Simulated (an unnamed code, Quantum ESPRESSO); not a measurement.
## Ga1-xAlxN: band gap against composition

How far does the gap depart from the straight line between the end members?

Calculated with the unnamed code, PBEsol, PAW files of the set soft_1, cutoff 600 eV, Fermi–Dirac smearing 0.02 eV, k-mesh 5×5×5, no spin polarisation, no spin-orbit coupling.

Each composition is one ordered cell of the wurtzite structure with 8 sites to fill (x is the share of Al on the Ga sites), chosen so that its near-neighbour pairs are as close to random as the cell allows, with cell and atoms relaxed. The cell at x = 0.125: a = 6.3462 Å, b = 6.3462 Å, c = 5.1643 Å, α = 90.00°, β = 90.00°, γ = 120.00°.

| x | formula | space group | gap (eV) |
| --- | --- | --- | --- |
| 0 | GaN | P6_3mc | 1.878 |
| 0.125 | AlGa7N8 | P3m1 | 2.139 |
| 0.25 | AlGa3N4 | Cmc2_1 | 2.399 |
| 0.375 | Al3Ga5N8 | Cm | 2.635 |
| 0.5 | AlGaN2 | Cc | 2.943 |
| 0.75 | Al3GaN4 | Cmc2_1 | 3.496 |
| 0.875 | Al7GaN8 | P3m1 | 3.771 |
| 1 | AlN | P6_3mc | 4.098 |

**Question.** Fit the trend and give the value at x = 0.625, a row left out above.

The law is y = (1 − x) y0 + x y1 − b x(1 − x). With w = x(1 − x) and δ the distance of each inner row from the straight line, b = −Σδw/Σw².

```
    x       w       δ
0.125  0.1094  −0.017
 0.25  0.1875  −0.034
0.375  0.2344  −0.076
  0.5  0.2500  −0.045
 0.75  0.1875  −0.047
0.875  0.1094  −0.050
```

Σδw = −0.05135 and Σw² = 0.2117, so b = 0.243 eV. At x = 0.625 the law gives 3.209 eV. The run itself gives 3.194 eV, so the estimate misses by 0.015 eV; the fitted rows themselves lie up to 0.023 eV off the law.

One small ordered cell stands for each composition, so a random alloy may differ, and zone-edge valleys can fold onto Γ in it. Semilocal functionals give gaps that are too small, and the error differs from valley to valley, so the order of close valleys can be wrong too.

The same fit over all rows at other levels or in other programs gives b = 0.412 eV with r2SCAN (unnamed code) and 0.258 eV with PBEsol (Quantum ESPRESSO, GBRV).

Measured cost of this study's runs, whether or not they are used above (16 atoms, k-mesh 5×5×5), on shared hosts:

| program | run | level | formula | cutoff | hardware | runs | wall time |
| --- | --- | --- | --- | --- | --- | --- | --- |
| unnamed code | cell relaxation and bands | PBEsol | various | 600 eV | 4 threads of Arm Neoverse V1 | 4 | 71 s to 2.9 min each |
| unnamed code | cell relaxation and bands | PBEsol | AlGa3N4 | 600 eV | 4 threads of AMD EPYC 7B13 (Zen 3) | 1 | 99 s |
| unnamed code | cell relaxation and bands | PBEsol | AlGaN2 | 600 eV | 4 threads of Intel Xeon Platinum 8581C at 2.10GHz (Emerald Rapids) | 1 | 67 s |
| unnamed code | cell relaxation and bands | PBEsol | Al5Ga3N8 | 600 eV | 4 threads of AMD EPYC 9B14 (Zen 4) | 1 | 69 s |
| unnamed code | cell relaxation and bands | PBEsol | Al7GaN8; AlN | 600 eV | 4 threads of Arm Neoverse V2 | 2 | 24 to 44 s each |
| unnamed code | cell relaxation and bands | r2SCAN | various | 600 eV | 4 threads of Arm Neoverse V1 | 4 | 51 s to 3.4 min each |
| unnamed code | cell relaxation and bands | r2SCAN | various | 600 eV | 4 threads of Arm Neoverse V2 | 5 | 68 s to 3.7 min each |

[Logs are printed without paths, hosts, clocks, repeated set-up lines and the standing remarks that a program may print on its own settings, such as how far it seeks lower states.]

[This study's Quantum ESPRESSO runs used version 7.5.]
